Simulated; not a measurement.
# What other settings do to the phonons of Cu2Pd (built on the sites of a database entry of Li2Pt), part 2 of 2

Aim: a phonon run on Cu2Pd (built on the sites of a database entry of Li2Pt) at the usual settings, then tests of other inputs against it.

DFT PBEsol, scalar-relativistic, plane waves, PAW.

So far, highest frequency on the path or at a solved wavevector (cm⁻¹): step 3 (response at finite wavevector) 290.

The structure was built from a prototype and need not be the compound's stable phase.

### 5. Test: a typed displacement of 0.002 Å

The change under test: a typed displacement of 0.002 Å. A short step drowns in force noise and a long one picks up anharmonic terms. Against the base run the input also has finite displacements, to which this key belongs, in place of linear response, in a 2×2×2 supercell.

Input file input.yaml:

```yaml
crystal:
  lattice:
    - [4.1086750818, 0.0, 0.0]
    - [-2.0543375409, 3.5582169968, 0.0]
    - [0.0, 0.0, 2.5830741128]
  atoms:
    - { symbol: Cu, position: [0.3333333333, 0.6666666667, 0.5] }
    - { symbol: Cu, position: [0.6666666667, 0.3333333333, 0.5] }
    - { symbol: Pd, position: [0.0, 0.0, 0.0] }
kpoints:
  mp_grid: { grid: [12, 12, 16] }
hamiltonian:
  xc: pbesol
scf:
  occupations: { method: methfessel_paxton, width: 0.2 }
output:
  eigenvalues: true
phonons:
  method: fd
  supercell: [2, 2, 2]
  temperatures: { t_max: 1000, t_step: 50 }
  qpath:
    path:
      - [[0.0, 0.0, 0.0], [0.5, 0.0, 0.0], [0.33333333, 0.33333333, 0.0], [0.0, 0.0, 0.0], [0.0, 0.0, 0.5], [0.5, 0.0, 0.5], [0.33333333, 0.33333333, 0.5], [0.0, 0.0, 0.5]]
      - [[0.5, 0.0, 0.5], [0.5, 0.0, 0.0]]
      - [[0.33333333, 0.33333333, 0.5], [0.33333333, 0.33333333, 0.0]]
    npoints: 10
  amplitude: 0.002
```

The run is started by

```console
$ dft run input.yaml --threads 8 --pin off --max-ram 14336MiB --backend cpu --events-out ev --progress --plain --runs-dir out
```

Numbers of over 12 decimals in the logs are rounded to 6 here.

Log:

```text
[...]
Crystal: 24 atoms, lattice volume = 302.107 Å³
Basis set: ecut = 420 eV, 5963 PW (Γ), exchange–correlation on 120×120×72 points (8 copies of the dense FFT grid, shifted against one another)
Bands: 257, of which v1, the nominal top of the filled ones, is band 224 counted from 1 (223 counted from 0)
Symmetry: 192 space group operations
k-points: 35 of 288
[...]
SCF iter   1: F=—  HF=-160674.385599 eV  |F-HF|=—  |Δ(HF+E_count)|=         —  Δρ=8.20e-8  dr2=9.22e-12  ethr=1.00e-12  ⟨swp⟩=3.0  Hψ=22929  notcnv=0
[...]
SCF iter   2: F=-160674.385599 eV  HF=-160674.385599 eV  |F-HF|=8.73e-11  |Δ(HF+E_count)|=    0.00e0  S|Δr|=    0.00e0  Δρ=4.88e-8  dr2=4.67e-12  ethr=1.00e-12  ⟨swp⟩=2.7  Hψ=19357  notcnv=0
SCF 1 converged in 2 iterations: F = -160674.385599 eV  dr2 = 4.67e-12
[...]
Crystal: 3 atoms, lattice volume = 37.763 Å³
Basis set: ecut = 420 eV, 717 PW (Γ), exchange–correlation on 60×60×36 points (8 copies of the dense FFT grid, shifted against one another)
Bands: 34, of which v1, the nominal top of the filled ones, is band 28 counted from 1 (27 counted from 0)
Symmetry: 24 space group operations
k-points: 171 of 2304
[...]
SCF iter   2: F=-20084.298200 eV  HF=-20084.298200 eV  |F-HF|=4.73e-11  |Δ(HF+E_count)|=   6.76e-7  S|Δr|=    0.00e0  Δρ=4.00e-7  dr2=3.13e-11  ethr=1.00e-12  ⟨swp⟩=6.3  Hψ=22789  notcnv=0
SCF 2 converged in 2 iterations: F = -20084.298200 eV  dr2 = 3.13e-11
[...]
Symmetry: 2 space group operations
k-points: 89 of 288 (time reversal used)
[...]
SCF iter   9: F=-160674.385579 eV  HF=-160674.385579 eV  |F-HF|=5.82e-11  |Δ(HF+E_count)|=    0.00e0  S|Δr|=    0.00e0  Δρ=2.99e-8  dr2=3.53e-12  ethr=1.00e-12  ⟨swp⟩=4.0  Hψ=96021  notcnv=0
SCF 3 converged in 9 iterations: F = -160674.385579 eV  dr2 = 3.53e-12
[...]
k-points: 100 of 288 (time reversal used)
[...]
SCF iter  10: F=-160674.385580 eV  HF=-160674.385580 eV  |F-HF|=1.16e-10  |Δ(HF+E_count)|=  5.82e-11  S|Δr|=    0.00e0  Δρ=2.46e-8  dr2=2.25e-12  ethr=1.00e-12  ⟨swp⟩=4.0  Hψ=93728  notcnv=0
SCF 4 converged in 10 iterations: F = -160674.385580 eV  dr2 = 2.25e-12
[...]
Symmetry: 6 space group operations
k-points: 44 of 288 (time reversal used)
[...]
SCF iter   9: F=-160674.385592 eV  HF=-160674.385592 eV  |F-HF|=2.91e-11  |Δ(HF+E_count)|=  5.82e-11  S|Δr|=    0.00e0  Δρ=3.06e-8  dr2=2.09e-12  ethr=1.00e-12  ⟨swp⟩=4.0  Hψ=41017  notcnv=0
SCF 5 converged in 9 iterations: F = -160674.385592 eV  dr2 = 2.09e-12
[...]
SCF converged after 2 iterations
[...]
Free energy (F): -160674.385599 eV
[...]
Internal energy: -160674.406715 eV  (E = F + TS)
E sigma→0 (E₀):  -160674.390878 eV
Entropy (-TS):   0.021116 eV (0.880 meV/atom)
Fermi energy:    18.066231 eV
[...]
--- Band table (eV; the first three rows and the last of 35) ---
  k-point 0: bands = [... 220 lower, 17.8826, 17.8826, 17.8826, 18.2632, 18.2632, 18.2632, 18.4162, 19.0302, ... 29 higher]
  k-point 1: bands = [... 220 lower, 17.7499, 17.7499, 17.7499, 18.1252, 18.7633, 18.7633, 18.7633, 18.7987, ... 29 higher]
  k-point 2: bands = [... 220 lower, 17.4305, 17.4305, 17.4305, 17.5179, 18.1961, 18.1961, 18.1961, 18.4018, ... 29 higher]
  k-point 34: bands = [... 220 lower, 17.1467, 17.1467, 17.5000, 17.5000, 18.7285, 18.7285, 18.7285, 18.7285, ... 29 higher]
--- Phonons: 3 displaced members + reference (amplitude 0.002 Å, Σ member SCF iterations 28) ---
  symmetry images taken by strict's conditions (phonons.symmetry_images: auto; settled by no image being taken that strict refuses)
  ASR residual: 3.741e-4 → 0.000e0 eV/Å²; symmetrization residual: 6.676e-5 eV/Å²
  largest component of a force at the reference: 2.0e-17 eV/Å
  ASR residual per site (eV/Å²): 5.31e-5 5.31e-5 3.74e-4
  Γ frequencies (cm⁻¹): -50.19 0.00 0.00 0.00 127.16 172.46 172.46 256.53 256.53
[...]
```

Wall time 3.3 min (8 threads of Intel Xeon Platinum 8488C (Sapphire Rapids), shared host); peak memory 7.6 GiB.

This step gave:

* atoms in the supercell: 24
* sum-rule residual before enforcement: 3.74e-4 eV/Å²
* highest frequency on the path or at a solved wavevector: 291 cm⁻¹

Patterns of degenerate modes are one choice out of their space. The modes at Γ (shares of kinetic energy by element, %) (negative means imaginary):

| mode | frequency (cm⁻¹) | symmetry | Cu % | Pd % |
| --- | --- | --- | --- | --- |
| 1 | -50.2 | B1g | 100 | 0 |
| 2 | 0.0 | acoustic | 54 | 46 |
| 3 | 0.0 | acoustic | 54 | 46 |
| 4 | 0.0 | acoustic | 54 | 46 |
| 5 | 127.2 | A2u | 46 | 54 |
| 6 | 172.5 | E1u | 46 | 54 |
| 7 | 172.5 | E1u | 46 | 54 |
| 8 | 256.5 | E2g | 100 | 0 |
| 9 | 256.5 | E2g | 100 | 0 |

With finite displacements and a typed displacement of 0.002 Å in place of linear response, the modes at Γ move by less than 0.1 cm⁻¹.

### 6. Summary of results

```json
{
 "highest optical mode at the zone centre (no LO-TO term), base": "257 cm⁻¹",
 "lowest optical zone-centre mode, base": "-50.2 cm⁻¹",
 "highest optical mode at the zone centre (no LO-TO term), a typed displacement of 0.002 Å": "257 cm⁻¹",
 "lowest optical zone-centre mode, a typed displacement of 0.002 Å": "-50.2 cm⁻¹"
}
```

With Raman by displacements the run was refused at the start: Raman tensors asked of finite displacements. With finite displacements and a typed displacement of 0.002 Å in place of linear response, the modes at Γ move by less than 0.1 cm⁻¹. The base run itself has imaginary modes: it ran to its end, but the structure is not a minimum. With no gap, or one that is small against the smearing, the frequencies hang on the k mesh and the smearing, most of all near Kohn anomalies. A phonon run warned that its eigensolver left some bands unconverged in a pass. The starting cell was built on a prototype and not taken from a measurement, so the phase need not exist. These are harmonic frequencies at zero temperature: anharmonic shifts, linewidths and thermal expansion are left out.

[Logs are printed without paths, hosts, clocks, repeated set-up lines and the standing remarks that a program may print on its own settings, such as how far it seeks lower states.]

[Hosts, paths, dates, database ids (printed as entryN), source tags and the programs' standing remarks are cut or masked in the printed files.]
